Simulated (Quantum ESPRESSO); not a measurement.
**KOs3 (Pm-3m): faulty phonon inputs**

Aim: a sound run on KOs3 (Pm-3m), then inputs with one fault each.

Method: DFT LDA, scalar-relativistic, plane waves, JTH PAW pseudopotentials, in Quantum ESPRESSO 7.5.

The structure was built from a prototype and need not be the compound's stable phase.

## (1) Set-up

The structure is cubic, space group Pm-3m (No. 221). The conventional cell has a = 3.980 Å, b = 3.980 Å, c = 3.980 Å, α = 90.00°, β = 90.00°, γ = 90.00°. K has 12 Os at 2.81 Å nearest. Nearest to Os lie 4 K at 2.81 Å and 8 Os at 2.81 Å. Farther neighbours are not listed.

## (2) Ground state

Perturbation theory inherits every error of the wavefunctions, so the threshold is set near the limit of the arithmetic. Occupations are smeared.

The input, scf.in:

```
 &control
    calculation='scf',
    prefix='x',
    outdir='./tmp',
    pseudo_dir='./pseudo',
    tprnfor=.true.,
    tstress=.true.,
 /
 &system
    ibrav=0,
    nat=4,
    ntyp=2,
    ecutwfc=40.0,
    ecutrho=200.0,
    occupations='smearing',
    smearing='mv',
    degauss=0.02,
 /
 &electrons
    conv_thr=1.0d-12,
    mixing_beta=0.7,
    electron_maxstep=100,
 /
ATOMIC_SPECIES
 K      39.0983  K.upf
 Os    190.2300  Os.upf
CELL_PARAMETERS angstrom
     3.979881356    0.000000000    0.000000000
     0.000000000    3.979881356    0.000000000
     0.000000000    0.000000000    3.979881356
ATOMIC_POSITIONS crystal
 K      0.000000000   0.000000000   0.000000000
 Os     0.000000000   0.500000000   0.500000000
 Os     0.500000000   0.000000000   0.500000000
 Os     0.500000000   0.500000000   0.000000000
K_POINTS automatic
 6 6 6 0 0 0
```

Command:

```console
$ OMP_NUM_THREADS=1 mpirun -n 4 pw.x -nk 4 -in scf.in > scf.out
```

Log:

```text
[banners, grids, parts of the stress and lines that vanish by symmetry left out]
Program PWSCF v.7.5
     file K.upf: wavefunction(s)  3S 4S 3P 4P 0D renormalized
     file Os.upf: wavefunction(s)  6S 0S 0P 0P 5D 0D renormalized
[...]
kinetic-energy cutoff     =      40.0000  Ry
     charge density cutoff     =     200.0000  Ry
     scf convergence threshold =      1.0E-12
[...]
Exchange-correlation= SLA PW NOGX NOGC
                           (   1   4   0   0   0   0   0)
[...]
48 Sym. Ops., with inversion, found
[...]
number of k points=    20  Marzari-Vanderbilt smearing, width (Ry)=  0.0200
[...]
End of self-consistent calculation
[...]
the Fermi energy is    14.6865 ev
!    total energy              =   -2143.77225840 Ry
[...]
convergence has been achieved in  24 iterations
[...]
atom    1 type  1   force =     0.00000000    0.00000000    0.00000000
     atom    2 type  2   force =     0.00000000    0.00000000    0.00000000
     atom    3 type  2   force =     0.00000000    0.00000000    0.00000000
     atom    4 type  2   force =     0.00000000    0.00000000    0.00000000
     Total force =     0.000000     Total SCF correction =     0.000000
[...]
total   stress  (Ry/bohr**3)                   (kbar)     P=       -0.57
[...]
XML data file, charge density, pseudopotentials, collected wavefunctions

   JOB DONE.
```

Run time: 7.8 s. Hardware: 4 MPI ranks of Arm Neoverse V2, shared host; 31 s of CPU time.

This step gave:

- volume per atom: 15.76 Å³
- pressure: -0.05700 GPa
- gap on the k-mesh: 0 eV

The cell stands at -0.057 GPa, close enough for phonons.

## (3) Zone-centre response

At q = 0 one unit cell holds all displacements; symmetry groups them into irreducible representations that are solved one by one. With smeared occupations no response to a homogeneous field can be asked.

The input, ph.in:

```
phonons
 &inputph
    prefix='x',
    outdir='./tmp',
    fildyn='g.dyn',
    tr2_ph=1.0d-18,
    alpha_mix(1)=0.4,
    nmix_ph=8,
 /
0.000000000000 0.000000000000 0.000000000000
```

Command:

```console
$ OMP_NUM_THREADS=1 mpirun -n 4 ph.x -nk 4 -in ph.in > ph.out
```

Log:

```text
[banners, grids, parts of the stress and lines that vanish by symmetry left out]
[banner, memory and clock lines left out]
Program PHONON v.7.5

     ./tmp/x.save/

     file K.upf: wavefunction(s)  3S 4S 3P 4P 0D renormalized
     file Os.upf: wavefunction(s)  6S 0S 0P 0P 5D 0D renormalized

     IMPORTANT: XC functional enforced from input :
     Exchange-correlation= PW
                           (   1   4   0   0   0   0   0)
     Any further DFT definition will be discarded
     Please, verify this is what you really want

     G-vector sticks info

     Reading collected, re-writing distributed wavefunctions in ./tmp/

     Number and degeneracy of irreps per q-point
       N         xq(1)         xq(2)         xq(3)   N irreps
       1   0.000000000   0.000000000   0.000000000       4
        3   3   3   3

     Calculation of q =    0.0000000   0.0000000   0.0000000

     phonons

     bravais-lattice index     =            0
     lattice parameter (alat)  =       7.5209  a.u.
     unit-cell volume          =     425.4093 (a.u.)^3
     number of atoms/cell      =            4
     number of atomic types    =            2
     kinetic-energy cut-off    =      40.0000  Ry
     charge density cut-off    =     200.0000  Ry
     convergence threshold     =      1.0E-18
     beta                      =       0.4000
     number of iterations used =            8
     Exchange-correlation= PW
                           (   1   4   0   0   0   0   0)

     celldm(1)=    7.52089  celldm(2)=    0.00000  celldm(3)=    0.00000
     celldm(4)=    0.00000  celldm(5)=    0.00000  celldm(6)=    0.00000

     crystal axes: (cart. coord. in units of alat)
               a(1) = (  1.0000  0.0000  0.0000 )
               a(2) = (  0.0000  1.0000  0.0000 )
               a(3) = (  0.0000  0.0000  1.0000 )

     reciprocal axes: (cart. coord. in units 2 pi/alat)
               b(1) = (  1.0000  0.0000  0.0000 )
               b(2) = (  0.0000  1.0000  0.0000 )
               b(3) = (  0.0000  0.0000  1.0000 )

     Atoms inside the unit cell:

     Cartesian axes

     site n.  atom      mass           positions (alat units)
        1  K      39.0983   tau(    1) = (    0.00000    0.00000    0.00000  )
        2  Os    190.2300   tau(    2) = (    0.00000    0.50000    0.50000  )
        3  Os    190.2300   tau(    3) = (    0.50000    0.00000    0.50000  )
        4  Os    190.2300   tau(    4) = (    0.50000    0.50000    0.00000  )

     Computing dynamical matrix for
                    q = (   0.0000000   0.0000000   0.0000000 )

     49 Sym.Ops. (with q -> -q+G )

     G cutoff =  286.5552  (  20341 G-vectors)     FFT grid: ( 36, 36, 36)
     G cutoff =  229.2441  (  14531 G-vectors)  smooth grid: ( 32, 32, 32)

     number of k points=    20  Marzari-Vanderbilt smearing, width (Ry)=  0.0200
                       cart. coord. in units 2pi/alat
        k(    1) = (   0.0000000   0.0000000   0.0000000), wk =   0.0092593
        k(    2) = (   0.0000000   0.0000000   0.1666667), wk =   0.0555556
        k(    3) = (   0.0000000   0.0000000   0.3333333), wk =   0.0555556
        [... further k-points left out ...]

     PseudoPot. # 1 for K  read from file:
     ./pseudo/K.upf
     Pseudo is Projector augmented-wave + core cor, Zval =  9.0
     Shape of augmentation charge: SINC**2
     Using radial grid of 1013 points,  5 beta functions with:
                l(1) =   0
                l(2) =   0
                l(3) =   1
                l(4) =   1
                l(5) =   2
     Q(r) pseudized with 0 coefficients

     PseudoPot. # 2 for Os read from file:
     ./pseudo/Os.upf
     Pseudo is Projector augmented-wave + core cor, Zval =  8.0
     Shape of augmentation charge: SINC**2
     Using radial grid of 1124 points,  6 beta functions with:
                l(1) =   0
                l(2) =   0
                l(3) =   1
                l(4) =   1
                l(5) =   2
                l(6) =   2
     Q(r) pseudized with 0 coefficients

     Mode symmetry, O_h (m-3m)  point group:

     Atomic displacements:
     There are    4 irreducible representations

     Representation     1      3 modes -  To be done

     Representation     2      3 modes -  To be done

     Representation     3      3 modes -  To be done

     Representation     4      3 modes -  To be done

     Alpha used in Ewald sum =   1.9000

     Representation #   1 modes #   1   2   3

     Self-consistent Calculation
      iter #   1   av.it.:   7.6
      thresh= 1.000E-02 alpha_mix =  0.400 |ddv_scf|^2 =  1.658E-06
      iter #   2   av.it.:  15.2
      thresh= 1.288E-04 alpha_mix =  0.400 |ddv_scf|^2 =  1.816E-08
      iter #   3   av.it.:  15.6
      thresh= 1.347E-05 alpha_mix =  0.400 |ddv_scf|^2 =  3.225E-10
      iter #   4   av.it.:  15.7
      thresh= 1.796E-06 alpha_mix =  0.400 |ddv_scf|^2 =  1.922E-11
      iter #   5   av.it.:  15.4
      thresh= 4.384E-07 alpha_mix =  0.400 |ddv_scf|^2 =  9.291E-13
      iter #   6   av.it.:  15.4
      thresh= 9.639E-08 alpha_mix =  0.400 |ddv_scf|^2 =  3.483E-14
      iter #   7   av.it.:  14.9
      thresh= 1.866E-08 alpha_mix =  0.400 |ddv_scf|^2 =  2.379E-15
      iter #   8   av.it.:  16.3
      thresh= 4.877E-09 alpha_mix =  0.400 |ddv_scf|^2 =  6.237E-18
      iter #   9   av.it.:  16.0
      thresh= 2.497E-10 alpha_mix =  0.400 |ddv_scf|^2 =  1.274E-18
      iter #  10   av.it.:  16.4
      thresh= 1.129E-10 alpha_mix =  0.400 |ddv_scf|^2 =  1.429E-20

     End of self-consistent calculation

     Convergence has been achieved

     Representation #   2 modes #   4   5   6

     Self-consistent Calculation
      iter #   1   av.it.:   6.3
      thresh= 1.000E-02 alpha_mix =  0.400 |ddv_scf|^2 =  4.773E-07
      iter #   2   av.it.:  14.7
      thresh= 6.909E-05 alpha_mix =  0.400 |ddv_scf|^2 =  1.164E-08
      iter #   3   av.it.:  15.0
      thresh= 1.079E-05 alpha_mix =  0.400 |ddv_scf|^2 =  1.184E-09
      iter #   4   av.it.:  15.2
      thresh= 3.441E-06 alpha_mix =  0.400 |ddv_scf|^2 =  2.364E-11
[...]
End of self-consistent calculation

     Convergence has been achieved

     Representation #   3 modes #   7   8   9

     Self-consistent Calculation
[...]
End of self-consistent calculation

     Convergence has been achieved

     Representation #   4 modes #  10  11  12

     Self-consistent Calculation
[...]
iter #   2   av.it.:  15.5
      thresh= 3.595E-05 alpha_mix =  0.400 |ddv_scf|^2 =  1.172E-08
      iter #   3   av.it.:  16.3
      thresh= 1.083E-05 alpha_mix =  0.400 |ddv_scf|^2 =  2.816E-11
      iter #   4   av.it.:  14.8
      thresh= 5.307E-07 alpha_mix =  0.400 |ddv_scf|^2 =  3.283E-13
      iter #   5   av.it.:  14.0
      thresh= 5.730E-08 alpha_mix =  0.400 |ddv_scf|^2 =  1.961E-14
      iter #   6   av.it.:  16.9
      thresh= 1.400E-08 alpha_mix =  0.400 |ddv_scf|^2 =  3.801E-17
      iter #   7   av.it.:  15.1
      thresh= 6.165E-10 alpha_mix =  0.400 |ddv_scf|^2 =  8.924E-18
      iter #   8   av.it.:  15.3
      thresh= 2.987E-10 alpha_mix =  0.400 |ddv_scf|^2 =  1.191E-20

     End of self-consistent calculation

     Convergence has been achieved

     Number of q in the star =    1
     List of q in the star:
          1   0.000000000   0.000000000   0.000000000

     Diagonalizing the dynamical matrix

     q = (    0.000000000   0.000000000   0.000000000 )

 **************************************************************************
     freq (    1) =      -3.288687 [THz] =    -109.698789 [cm-1]
     freq (    2) =      -3.288687 [THz] =    -109.698789 [cm-1]
     freq (    3) =      -3.288687 [THz] =    -109.698789 [cm-1]
     freq (    4) =      -0.535161 [THz] =     -17.851038 [cm-1]
     freq (    5) =      -0.535161 [THz] =     -17.851038 [cm-1]
     freq (    6) =      -0.535161 [THz] =     -17.851038 [cm-1]
     freq (    7) =      -0.012040 [THz] =      -0.401614 [cm-1]
     freq (    8) =      -0.012040 [THz] =      -0.401614 [cm-1]
     freq (    9) =      -0.012040 [THz] =      -0.401614 [cm-1]
     freq (   10) =       9.304548 [THz] =     310.366304 [cm-1]
     freq (   11) =       9.304548 [THz] =     310.366304 [cm-1]
     freq (   12) =       9.304548 [THz] =     310.366304 [cm-1]
 **************************************************************************

     Mode symmetry, O_h (m-3m)  point group:

     freq (   1-   3) =       -109.7  [cm-1]   --> T_1u G_15  G_4- I
     freq (   4-   6) =        -17.9  [cm-1]   --> T_2u G_25  G_5-
     freq (   7-   9) =         -0.4  [cm-1]   --> T_1u G_15  G_4- I
     freq (  10-  12) =        310.4  [cm-1]   --> T_1u G_15  G_4- I
```

Run time: 2.2 min. Hardware: 4 MPI ranks; 8.9 min of CPU time.

Read from the output:

```yaml
largest_acoustic_frequency_at_the_zone_centre_before_the_sum_rule: -0.4 cm⁻¹
highest_optical_zone_centre_mode_no_lo_to_term: 310.4 cm⁻¹
lowest_optical_zone_centre_mode: -109.7 cm⁻¹
```

The acoustic modes at Γ come out as far as 0.4 cm⁻¹ from zero, where they should vanish, a small numerical error. The lowest optical mode is imaginary, 110i cm⁻¹, an instability at this level and on this k mesh.

## (4) Self-consistent run for the response: a potential file that isn't there

A fault is put into the input on purpose.

scf.in: that of step 2 with these lines changed.

```diff
@@ -19,8 +19,8 @@
  &electrons
-    conv_thr=1.0d-12,
+    conv_thr=1.0d-10,
     mixing_beta=0.7,
-    electron_maxstep=100,
+    electron_maxstep=60,
  /
 ATOMIC_SPECIES
- K      39.0983  K.upf
+ K      39.0983  K.UPF
  Os    190.2300  Os.upf
```

Command:

```console
$ OMP_NUM_THREADS=1 mpirun -n 4 pw.x -nk 4 -in scf.in > scf.out
```

Log:

```text
[banner, memory and clock lines left out]
Program PWSCF v.7.5

 %%%%%%%%%%%%%%%%%%%%%%%%%%%%%%%%%%%%%%%%%%%%%%%%%%%%%%%%%%%%%%%%%%%%%%%%%%%%%%
     Error in routine readpp (1):
     file ./pseudo/K.UPF not found
 %%%%%%%%%%%%%%%%%%%%%%%%%%%%%%%%%%%%%%%%%%%%%%%%%%%%%%%%%%%%%%%%%%%%%%%%%%%%%%

     stopping ...
```

Elapsed: 0.5 s, on 4 MPI ranks.

The program refused the input: “Error in routine readpp (1): file ./pseudo/K.UPF not found”.

The fault: a potential file that isn't there.

File names are case-sensitive and are looked up in pseudo_dir.

## (5) Self-consistent run for the response: a cutoff typed in eV

scf.in: that of step 4 with these lines changed.

```diff
@@ -12,4 +12,4 @@
     ntyp=2,
-    ecutwfc=40.0,
-    ecutrho=200.0,
+    ecutwfc=544,
+    ecutrho=2720.0,
     occupations='smearing',
@@ -24,3 +24,3 @@
 ATOMIC_SPECIES
- K      39.0983  K.UPF
+ K      39.0983  K.upf
  Os    190.2300  Os.upf
```

Log:

```text
[banners, grids, parts of the stress and lines that vanish by symmetry left out]
[banner, memory and clock lines left out]
Program PWSCF v.7.5

[...]
kinetic-energy cutoff     =     544.0000  Ry
     charge density cutoff     =    2720.0000  Ry
     scf convergence threshold =      1.0E-10
[...]
Exchange-correlation= SLA PW NOGX NOGC
                           (   1   4   0   0   0   0   0)
[...]
48 Sym. Ops., with inversion, found
[...]
number of k points=    20  Marzari-Vanderbilt smearing, width (Ry)=  0.0200
[...]
iteration #  3     ecut=   544.00 Ry     beta= 0.70
     Davidson diagonalization with overlap
     ethr =  3.18E-04,  avg # of iterations =  3.0

[key lines of the parts left out:]
total energy              =   -2143.74711362 Ry
```

Run time: 90 s. Hardware: 4 MPI ranks.

The run was cut off at its time limit.

The fault: a cutoff typed in eV.

pw.x reads Rydberg, so the basis is 13.6 times higher in energy and about 50 times larger than meant.

## (6) Summary of results

| Property | Result |
| --- | --- |
| A potential file that isn't there (pw.x) | refused: Error in routine readpp (1): file ./pseudo/K.UPF not found |
| A cutoff typed in eV (pw.x) | cut off at the time limit |

In words: An error message ends the chain for a potential file that isn't there. With a cutoff typed in eV the run met its time limit without a result.

[Host names and launcher messages were left out of these logs when they were recorded.]

[Logs are printed without paths, hosts, clocks, repeated set-up lines and the standing remarks that a program may print on its own settings, such as how far it seeks lower states.]

[Hosts, paths, dates, database ids (printed as entryN), source tags and the programs' standing remarks are cut or masked in the printed files.]
